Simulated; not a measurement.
# Simulated STM of 1 layer of BaO on Fe(100)

Wanted: filled- and empty-state images of 1 layer of BaO on Fe(100).

Program: an electronic-structure code. Level of theory: plane-wave DFT, PBE-D3(BJ), built-in PAW, in the first sound run; inputs show where later runs differ. Results are calculated unless marked as measured.

## 1. Set-up

The cell holds 10 atoms: 8 Fe, 1 O and 1 Ba. Its edges and angles: a = 3.917 Å, b = 3.917 Å, c = 23.905 Å, α = 90.0°, β = 90.0°, γ = 90.0°. Vacuum lies along c.

## 2. Relaxation

The structure is relaxed first, because levels and dipoles at a surface follow the positions of the outer atoms.

File input.yaml:

```yaml
crystal:
  lattice:
    - [3.91737157, 0.0, 0.0]
    - [0.0, 3.91737157, 0.0]
    - [0.0, 0.0, 23.905]
  atoms:
    - { symbol: Fe, position: [0.0, 0.5, 0.3555741477], spin: 2.5 }
    - { symbol: Fe, position: [0.5, 0.0, 0.3555741477], spin: 2.5 }
    - { symbol: Fe, position: [0.0, 0.0, 0.4156034302], spin: 2.5 }
    - { symbol: Fe, position: [0.5, 0.5, 0.4156034302], spin: 2.5 }
    - { symbol: Fe, position: [0.0, 0.5, 0.4756327128], spin: 2.5 }
    - { symbol: Fe, position: [0.5, 0.0, 0.4756327128], spin: 2.5 }
    - { symbol: Fe, position: [0.0, 0.0, 0.5356619954], spin: 2.5 }
    - { symbol: Fe, position: [0.5, 0.5, 0.5356619954], spin: 2.5 }
    - { symbol: O, position: [0.5, 0.5, 0.6444258523] }
    - { symbol: Ba, position: [0.0, 0.0, 0.6444258523] }
magnetization:
  spin_polarized: true
kpoints:
  mp_grid: { grid: [7, 7, 1] }
hamiltonian:
  xc: pbe
  dispersion: d3bj
scf:
  occupations: { method: fermi_dirac, width: 0.1 }
  convergence: { dr2_threshold: 1.0e-08 }
efield:
  axis: 3
  dipole_correction: true
  ramp_position: 0.97
  ramp_width: 0.06
relax:
  f_tol: 0.015
  max_steps: 90
  constraints: [{ sites: [0, 1, 2, 3] }]
output:
  write_potential: true
  write_density: true
  volumetric_format: npy
```

On the command line:

```sh
$ dft run input.yaml --threads 4 --pin off --max-ram 6144MiB --backend cpu --events-out ev --progress --plain --runs-dir out
```

Numbers of over 12 decimals in the logs are rounded to 6 here.

Log:

```text
Engine: dft, x86_64-unknown-linux-gnu
Pseudopotentials: kind: paw
Pseudopotential: Fe, paw, valence charge 16, recommended cutoff 420 eV (normal), Fe.paw
Pseudopotential: O, paw, valence charge 6, recommended cutoff 420 eV (normal), O.paw
Pseudopotential: Ba, paw, valence charge 10, recommended cutoff 420 eV (normal), Ba.paw
Functional definition: PBE
  parameter kappa = 0.804
  parameter beta = 0.066725
  exchange = pbe_x(kappa = kappa, mu = beta*pi^2/3)
  correlation = pbe_c(beta = beta)
Crystal: 10 atoms, lattice volume = 366.841 Å³
Basis set: ecut = 420 eV, 7255 PW (Γ), exchange–correlation on 54×54×320 points (8 copies of the dense FFT grid, shifted against one another)
Bands: 99, of which v1, the nominal top of the filled ones, is band 72 counted from 1 (71 counted from 0)
Symmetry: 8 space group operations
k-points: 10 of 49
Non-local potential: Fe, projectors of the file, l = 0: 3, l = 1: 2, l = 2: 3, l = 3: 1
Non-local potential: O, projectors of the file, l = 0: 2, l = 1: 2, l = 2: 1
Non-local potential: Ba, projectors of the file, l = 0: 3, l = 1: 2, l = 2: 2, l = 3: 2
PAW form: soft (Blöchl's): semilocal exchange-correlation on the pseudo side does not see the compensation charge
PAW one-centre angular grid: Fe, 590 points (default); XC on 64 Gauss nodes
PAW one-centre angular grid: O, 110 points (default); XC on 64 Gauss nodes
PAW one-centre angular grid: Ba, 194 points (default); XC on 64 Gauss nodes
Initial density: superposition of atomic densities (neutral atoms: chi_scale 0, normalization atom)
Starting moments: Σ|m| = 20 μB on 8 of 10 sites
Initial wavefunctions: pseudopotential atomic-orbital guess
Functional: x = pbe(κ = 0.804, μ = 0.219515), c = pbe(β = 0.066725)
SCF iter   1: F=—  HF=-42361.204082 eV  |F-HF|=—  |Δ(HF+E_count)|=         —  Δρ=4.38e-2 (↑2.92e-2 ↓4.38e-2)  dr2=3.30e1  dr2_m=1.15e0  M=19.546 μB ∫|m|=19.733 μB  β_m=1.00  ethr=3.10e-3  p=-0.000 e·Å  D=-9.83e-7 V/Å  ΔV_dip=0.00 eV  dr2_dipole=2.95e0  V_vac-E_F(+/−)=7.66/7.66 eV  ⟨swp⟩=12.2  Hψ=11854  notcnv=0  defer=72
Mixer restart at iter 1: flushing history
efield: sawtooth ramp at fractional position 0.9700 (set: `efield.ramp_position`, or a place that a band, a saddle search or an elastic batch's reference lends), width 0.0600; the density the first Hamiltonian is built on has a dipole p = -0.000 e·Å; the dipole correction subtracts the counter field D = -9.83e-7 V/Å, which shifts the + side's vacuum level by +0.00 eV against the − side's; the planar-averaged density in the ramp window peaks in size at 3.5e-6 e/Å³
preconditioner: auto → LDOS  [metal: Δε(μ)=0.016 eV  Ē_g=7.377 eV  σ=0.100 eV  W_gap=0.04  n_scr=88 (ndim 8)  ℏωp=17.1 eV  f_vac=0.554  D(μ)=15.57/eV (n_scr^D=140)]
spin=Collinear: LDOS preconditioning applied to the charge; magnetization (m = ρ↑ − ρ↓) channel mixes plain (no charge-response kernel on spin).
SCF iter   2: F=—  HF=-42356.230190 eV  |F-HF|=—  |Δ(HF+E_count)|=    4.97e0  Δρ=1.27e-2 (↑1.11e-2 ↓1.27e-2)  dr2=6.70e0  dr2_m=1.88e-1  M=19.911 μB ∫|m|=20.440 μB  β_m=0.36  ethr=3.10e-3  p=0.075 e·Å  D=3.72e-2 V/Å  ΔV_dip=-0.89 eV  dr2_dipole=1.36e0  V_vac-E_F(+/−)=5.21/6.10 eV  ⟨swp⟩=3.4  Hψ=3783  notcnv=0  defer=134
density mixer auto → msr1: a metal under ldos (density of states about μ 2.38 of a free-electron gas's, 88 screened modes)
SCF iter   3: F=—  HF=-42358.353291 eV  |F-HF|=—  |Δ(HF+E_count)|=    2.12e0  Δρ=7.05e-3 (↑7.05e-3 ↓6.26e-3)  dr2=8.32e-1  dr2_m=5.28e-2  M=20.004 μB ∫|m|=20.703 μB  β_m=0.46  ethr=3.10e-3  p=0.118 e·Å  D=5.82e-2 V/Å  ΔV_dip=-1.39 eV  dr2_dipole=2.21e-1  V_vac-E_F(+/−)=3.41/4.81 eV  ⟨swp⟩=3.2  Hψ=3047  notcnv=0  defer=139
SCF iter   4: F=—  HF=-42359.724466 eV  |F-HF|=—  |Δ(HF+E_count)|=    1.37e0  Δρ=4.82e-3 (↑4.82e-3 ↓3.55e-3)  dr2=1.70e-1  dr2_m=4.39e-2  M=20.238 μB ∫|m|=20.997 μB  β_m=0.52  ethr=5.78e-4  p=0.131 e·Å  D=6.47e-2 V/Å  ΔV_dip=-1.55 eV  dr2_dipole=3.02e-2  V_vac-E_F(+/−)=2.70/4.25 eV  ⟨swp⟩=3.8  Hψ=3351  notcnv=0  defer=131
SCF iter   5: F=—  HF=-42360.132618 eV  |F-HF|=—  |Δ(HF+E_count)|=         —  Δρ=5.83e-3 (↑5.27e-3 ↓5.83e-3)  dr2=2.18e-2  dr2_m=9.98e-2  M=20.758 μB ∫|m|=21.541 μB  β_m=0.52  ethr=1.18e-4  p=0.140 e·Å  D=6.93e-2 V/Å  ΔV_dip=-1.66 eV  dr2_dipole=2.18e-3  V_vac-E_F(+/−)=2.37/4.02 eV  ⟨swp⟩=3.8  Hψ=3683  notcnv=0  defer=120
SCF iter   6: F=—  HF=-42360.157838 eV  |F-HF|=—  |Δ(HF+E_count)|=   2.52e-2  Δρ=3.48e-3 (↑3.48e-3 ↓2.77e-3)  dr2=6.22e-3  dr2_m=3.16e-2  M=20.831 μB ∫|m|=21.632 μB  β_m=0.76  ethr=1.51e-5  p=0.138 e·Å  D=6.79e-2 V/Å  ΔV_dip=-1.62 eV  dr2_dipole=2.69e-5  V_vac-E_F(+/−)=2.34/3.97 eV  ⟨swp⟩=2.1  Hψ=3486  notcnv=0  defer=119
SCF iter   7: F=—  HF=-42360.160174 eV  |F-HF|=—  |Δ(HF+E_count)|=   2.34e-3  Δρ=9.49e-4 (↑9.40e-4 ↓9.49e-4)  dr2=2.70e-3  dr2_m=2.33e-3  M=20.916 μB ∫|m|=21.729 μB  β_m=0.76  ethr=4.32e-6  p=0.134 e·Å  D=6.59e-2 V/Å  ΔV_dip=-1.58 eV  dr2_dipole=1.80e-6  V_vac-E_F(+/−)=2.42/3.99 eV  ⟨swp⟩=2.6  Hψ=3786  notcnv=0  defer=119
SCF iter   8: F=—  HF=-42360.159932 eV  |F-HF|=—  |Δ(HF+E_count)|=   2.42e-4  Δρ=4.52e-4 (↑4.52e-4 ↓1.80e-4)  dr2=7.57e-4  dr2_m=1.95e-4  M=20.912 μB ∫|m|=21.731 μB  β_m=0.65  ethr=1.87e-6  p=0.135 e·Å  D=6.65e-2 V/Å  ΔV_dip=-1.59 eV  dr2_dipole=4.77e-5  V_vac-E_F(+/−)=2.41/4.00 eV  ⟨swp⟩=2.5  Hψ=4036  notcnv=0  defer=120
SCF iter   9: F=—  HF=-42360.159726 eV  |F-HF|=—  |Δ(HF+E_count)|=   2.06e-4  Δρ=1.30e-4 (↑1.30e-4 ↓1.26e-4)  dr2=9.47e-5  dr2_m=3.44e-5  M=20.917 μB ∫|m|=21.737 μB  β_m=0.71  ethr=5.26e-7  p=0.134 e·Å  D=6.63e-2 V/Å  ΔV_dip=-1.59 eV  dr2_dipole=2.03e-5  V_vac-E_F(+/−)=2.41/3.99 eV  ⟨swp⟩=2.7  Hψ=3585  notcnv=0  defer=120
SCF iter  10: F=—  HF=-42360.159770 eV  |F-HF|=—  |Δ(HF+E_count)|=   4.43e-5  Δρ=5.50e-5 (↑5.10e-5 ↓5.50e-5)  dr2=2.31e-5  dr2_m=3.96e-6  M=20.920 μB ∫|m|=21.742 μB  β_m=0.72  ethr=6.58e-8  p=0.135 e·Å  D=6.65e-2 V/Å  ΔV_dip=-1.59 eV  dr2_dipole=2.59e-6  V_vac-E_F(+/−)=2.40/3.99 eV  ⟨swp⟩=2.5  Hψ=3359  notcnv=0  defer=120
SCF iter  11: F=—  HF=-42360.159780 eV  |F-HF|=—  |Δ(HF+E_count)|=   9.96e-6  Δρ=4.94e-5 (↑4.94e-5 ↓2.30e-5)  dr2=9.21e-6  dr2_m=1.82e-6  M=20.922 μB ∫|m|=21.744 μB  β_m=0.60  ethr=1.60e-8  p=0.135 e·Å  D=6.66e-2 V/Å  ΔV_dip=-1.59 eV  dr2_dipole=7.03e-10  V_vac-E_F(+/−)=2.41/4.00 eV  ⟨swp⟩=2.1  Hψ=3449  notcnv=0  defer=120
[...]
SCF iter   4: F=—  HF=-42361.162681 eV  |F-HF|=—  |Δ(HF+E_count)|=   4.30e-6  Δρ=1.77e-5 (↑1.77e-5 ↓1.41e-5)  dr2=9.15e-6  dr2_m=4.78e-7  M=20.885 μB ∫|m|=21.759 μB  β_m=0.61  ethr=1.95e-8  p=0.143 e·Å  D=7.06e-2 V/Å  ΔV_dip=-1.69 eV  dr2_dipole=5.06e-6  V_vac-E_F(+/−)=2.28/3.97 eV  ⟨swp⟩=2.0  Hψ=2518  notcnv=0  defer=88
SCF iter   5: F=—  HF=-42361.162683 eV  |F-HF|=—  |Δ(HF+E_count)|=   1.55e-6  Δρ=2.39e-5 (↑2.39e-5 ↓1.11e-5)  dr2=1.24e-6  dr2_m=7.63e-7  M=20.884 μB ∫|m|=21.759 μB  β_m=0.59  ethr=6.35e-9  p=0.143 e·Å  D=7.05e-2 V/Å  ΔV_dip=-1.69 eV  dr2_dipole=8.95e-10  V_vac-E_F(+/−)=2.29/3.97 eV  ⟨swp⟩=2.0  Hψ=3289  notcnv=0  defer=88
SCF iter   6: F=—  HF=-42361.162683 eV  |F-HF|=—  |Δ(HF+E_count)|=   8.86e-8  Δρ=1.29e-5 (↑1.29e-5 ↓4.31e-6)  dr2=3.36e-7  dr2_m=2.15e-7  M=20.885 μB ∫|m|=21.759 μB  β_m=0.58  ethr=8.62e-10  p=0.143 e·Å  D=7.05e-2 V/Å  ΔV_dip=-1.68 eV  dr2_dipole=1.21e-8  V_vac-E_F(+/−)=2.29/3.97 eV  ⟨swp⟩=2.7  Hψ=3553  notcnv=0  defer=88
SCF iter   7: F=—  HF=-42361.162683 eV  |F-HF|=—  |Δ(HF+E_count)|=   7.55e-8  Δρ=3.03e-6 (↑3.03e-6 ↓2.68e-6)  dr2=6.78e-8  dr2_m=2.33e-8  M=20.885 μB ∫|m|=21.759 μB  β_m=0.69  ethr=2.33e-10  p=0.143 e·Å  D=7.05e-2 V/Å  ΔV_dip=-1.68 eV  dr2_dipole=4.34e-9  V_vac-E_F(+/−)=2.29/3.97 eV  ⟨swp⟩=2.6  Hψ=3342  notcnv=0  defer=88
SCF iter   8: F=—  HF=-42361.162683 eV  |F-HF|=—  |Δ(HF+E_count)|=   1.73e-8  Δρ=2.33e-6 (↑2.33e-6 ↓9.22e-7)  dr2=4.19e-8  dr2_m=4.53e-9  M=20.885 μB ∫|m|=21.759 μB  β_m=0.56  ethr=4.71e-11  p=0.143 e·Å  D=7.05e-2 V/Å  ΔV_dip=-1.68 eV  dr2_dipole=6.81e-9  V_vac-E_F(+/−)=2.29/3.97 eV  ⟨swp⟩=2.3  Hψ=3455  notcnv=0  defer=88
SCF iter   9: F=—  HF=-42361.162683 eV  |F-HF|=—  |Δ(HF+E_count)|=   7.41e-9  Δρ=4.33e-7 (↑4.33e-7 ↓2.70e-7)  dr2=1.89e-9  dr2_m=1.63e-10  M=20.885 μB ∫|m|=21.759 μB  β_m=0.56  ethr=2.91e-11  p=0.143 e·Å  D=7.05e-2 V/Å  ΔV_dip=-1.68 eV  dr2_dipole=4.14e-11  V_vac-E_F(+/−)=2.29/3.97 eV  ⟨swp⟩=2.1  Hψ=3268  notcnv=0  defer=88
SCF iter  10: F=-42361.162683 eV  HF=-42361.162683 eV  |F-HF|=6.48e-10  |Δ(HF+E_count)|=  8.15e-10  Δρ=1.50e-7 (↑1.50e-7 ↓1.48e-7)  dr2=1.06e-9  dr2_m=2.64e-11  M=20.885 μB ∫|m|=21.759 μB  ethr=1.31e-12  p=0.143 e·Å  D=7.05e-2 V/Å  ΔV_dip=-1.68 eV  dr2_dipole=1.14e-10  V_vac-E_F(+/−)=2.29/3.97 eV  ⟨swp⟩=6.1  Hψ=12916  notcnv=0
WARN: efield: at this solve's end the planar-averaged density reaches -2.18e-5 e/Å³ inside the ramp window [0.9282, 0.0718] (bound 1e-5 e/Å³); by the running means of the window's planes the mean density over a ramp is at most 1.57e-5 e/Å³, which is held to the bound (the quickstart, § The vacuum guard, A window that rings); the window's nearer edge stands 6.75 Å from this solve's nearest atom along the axis. Its wor [...]
SCF 8 converged in 10 iterations: F = -42361.162683 eV  dr2 = 1.06e-9
relax step   8: F+E_penalty+E_count = -42361.16268264 eV  Δ(F+E_penalty+E_count) = -8.660e-5 eV  max|allowed force component| = 3.362e-3 eV/Å  Δτ_max = 0.0051 Å  (10 SCF iters, accepted)
NSCF: frozen V_eff on 10 k-points
the band table was solved once a step of the walk had ended and its energy, with any forces and stress, was formed, with the checks that follow a solve (10174 applications of the Hamiltonian). They found nothing against the state; the energy, forces and stress were not computed again (output.eigenvalues in the input reference)
WARN: The output density's exchange-correlation potential varies sharply where the density is thin. Do not read a vacuum level from v_tot or v_xc, or from such a field of the output density. On a cell that repeats whose density bears no net charge and no dipole along the vacuum's axis use v_es (v_loc + v_h of the components); under efield.dipole_correction with no amplitude use v_es + v_field, which holds any externa [...]
SCF converged after 10 iterations
Magnetization: 20.8848 μB (82.4424 up, 61.5576 down)
Absolute magnetization: 21.7613 μB (∫|ρ↑−ρ↓|, with the PAW one-centre terms)
Spin contamination: 0.4077 ħ² per cell (⟨S²⟩ above its minimum at these occupations)
Per-site moments (μB) at R_I (Å): [(2.888656, 1.001592), (2.888656, 1.001592), (2.341830, 1.001592), (2.335598, 1.001592), (2.372575, 0.963110), (2.372575, 0.963110), (2.285966, 0.963110), (2.703094, 0.780937), (0.098865, 0.780937), (0.022879, 1.131008)]
Free energy (F): -42361.162683 eV
Harris-Foulkes:  -42361.162683 eV  (|F-HF|=6.48e-10)
Internal energy: -42360.847887 eV  (E = F + TS)
E sigma→0 (E₀):  -42361.005285 eV
Entropy (-TS):   -0.314796 eV (-31.480 meV/atom)
Fermi energy:    4.006004 eV
Dipole field:    D = 0.070469 V/Å  (p = 0.142862 e·Å, saw-weighted, corrected)
Work function:   Φ+ = 2.2879 eV   Φ− = 3.9728 eV
Levels:          The Fermi level and band energies are counted from a zero that moves with the ramp; work functions are not
Vacuum region:   at the solve's end the planar-averaged density reaches -2.18e-5 e/Å³ inside the ramp window [0.9282, 0.0718] (bound 1e-5 e/Å³); by the running means of the window's planes the mean density over a ramp is at most 1.57e-5 e/Å³, which is held to the bound (the quickstart, § The vacuum guard, A window that rings)
--- Per-component energies (eV) ---
  E_band       = -3693.596856
  E_kinetic    = 3134.465229
  E_local      = -251899.740655  (includes V_loc(G=0)·N_el)
  E_nonlocal   = 1875.850704
  E_hartree    = 123552.976476
  E_xc         = -1176.835566
  E_vxc        = -1433.086185  (∫ρ·V_xc dr)
  E_paw        = -16327.935271  (= ΣΔE_a)
  E_vpaw       = -2484.537456  (= ΣTr[D̂ρ^β])
  E_aug_tail   = 0.009515  (compensation charges beyond the density's cutoff)
  E_efield     = 0.005034  (sawtooth field / dipole correction)
  E_vefield    = 7.490321  (∫n·V_field dr)
  E_ewald      = 98482.714403
  E_disp       = -2.357756  (pairwise vdW)
  E_smearing   = -0.314796  (= −TS)
  E_closure    = 0.000000  (closes the sum)
  Σ components = -42361.162683   (vs F -42361.162683, Δ=0.00e0)
--- Forces (eV/Å), atoms counted from 1 ---
  atom   1  Fe    -0.00000000     0.00000000    -0.08219213
  atom   2  Fe     0.00000000     0.00000000    -0.08219213
  atom   3  Fe     0.00000000     0.00000000     0.01560478
  atom   4  Fe     0.00000000     0.00000000     0.14677697
  atom   5  Fe     0.00000000     0.00000000    -0.00044789
  atom   6  Fe     0.00000000     0.00000000    -0.00044789
  atom   7  Fe    -0.00000000     0.00000000     0.00336162
  atom   8  Fe     0.00000000     0.00000000     0.00111741
  atom   9  O      0.00000000     0.00000000     0.00001929
  atom  10  Ba     0.00000000     0.00000000    -0.00167905
  max |Σ_I F_I| component: 7.90e-5 eV/Å
--- Band table (eV; the first three rows and the last of 20) ---
  k-point 0 ↑: bands = [... 68 lower, 2.4243, 2.8062, 2.8177, 2.9670, 3.1133, 3.1133, 3.1291, 3.1451, ... 23 higher]
  k-point 1 ↑: bands = [... 68 lower, 2.4989, 2.5683, 2.7930, 2.8794, 2.8977, 2.9525, 3.0235, 3.1054, ... 23 higher]
  k-point 2 ↑: bands = [... 68 lower, 2.4552, 2.5833, 2.6442, 2.7244, 2.7377, 2.7913, 2.9705, 3.0472, ... 23 higher]
  k-point 9 ↓: bands = [... 68 lower, 4.8429, 4.9658, 4.9790, 4.9964, 5.1972, 5.3765, 5.4149, 5.5841, ... 23 higher]
--- Relaxed structure (8 steps of the walk, 7 accepted, 0 SCFs on fresh bases) ---
  F+E_penalty+E_count = -42361.16268264 eV   max|allowed force component| = 3.362e-3 eV/Å
  atoms:
    - { symbol: Fe, position: [0.0, 0.500000, 0.3555741477] }
    - { symbol: Fe, position: [0.500000, 0.0, 0.3555741477] }
    - { symbol: Fe, position: [0.0, 0.0, 0.415603] }
    - { symbol: Fe, position: [0.500000, 0.500000, 0.415603] }
    - { symbol: Fe, position: [0, 0.500000, 0.477958] }
    - { symbol: Fe, position: [0.500000, 0.0, 0.477958] }
    - { symbol: Fe, position: [0, 0.0, 0.531118] }
    - { symbol: Fe, position: [0.500000, 0.500000, 0.552544] }
    - { symbol: O, position: [0.500000, 0.500000, 0.631740] }
    - { symbol: Ba, position: [0, 0.0, 0.645816] }
```

Wall time 3 min (4 threads of Intel Xeon Platinum 8488C (Sapphire Rapids), shared host); peak memory 1.4 GiB.

Relaxation path:

| step | energy less that of the first step (eV) | largest force component (eV/Å) |
| --- | --- | --- |
| 1 | 0.0000 | 2.0312 |
| 2 | -0.4988 | 2.1045 |
| 3 | -0.9159 | 1.0586 |
| 4 | -0.5056 | 5.2650 |
| 5 | -0.9964 | 0.3197 |
| 6 | -1.0004 | 0.1672 |
| 7 | -1.0028 | 0.0250 |
| 8 | -1.0029 | 0.0034 |

Relaxation step 4 was tried and not accepted.

The run keeps the 8 symmetry operations that it works with, so distortions that break them were not tested.

The atoms that moved most (Å):

| atom | dx | dy | dz | length |
| --- | --- | --- | --- | --- |
| Fe8 | 0.000 | 0.000 | 0.404 | 0.404 |
| O9 | 0.000 | 0.000 | -0.303 | 0.303 |
| Fe7 | 0.000 | 0.000 | -0.109 | 0.109 |
| Fe5 | 0.000 | 0.000 | 0.056 | 0.056 |
| Fe6 | 0.000 | 0.000 | 0.056 | 0.056 |
| Ba10 | 0.000 | 0.000 | 0.033 | 0.033 |

Numbers from this step:

- energy at zero smearing: -42361.0053 eV
- total moment: 20.88 μB
- work function, upper face: 2.288 eV
- work function, lower face: 3.973 eV
- dipole along the normal: 0.1429 e·Å
- step between the vacuum levels: -1.685 eV

Site moment by atom:

| atom | site moment (μB) |
| --- | --- |
| Fe1 | 2.89 |
| Fe2 | 2.89 |
| Fe3 | 2.34 |
| Fe4 | 2.34 |
| Fe5 | 2.37 |
| Fe6 | 2.37 |
| Fe7 | 2.29 |
| Fe8 | 2.70 |
| O9 | 0.10 |
| Ba10 | 0.02 |

The relaxation took 8 steps and lowered the energy by 1.0 eV; the largest force on the free atoms ends at 0.0034 eV/Å.

The work function of the upper face is 2.29 eV.

[end of part 1 of 3]

[Logs are printed without paths, hosts, clocks, repeated set-up lines and the standing remarks that a program may print on its own settings, such as how far it seeks lower states.]

[Hosts, paths, dates, database ids (printed as entryN), source tags and the programs' standing remarks are cut or masked in the printed files.]
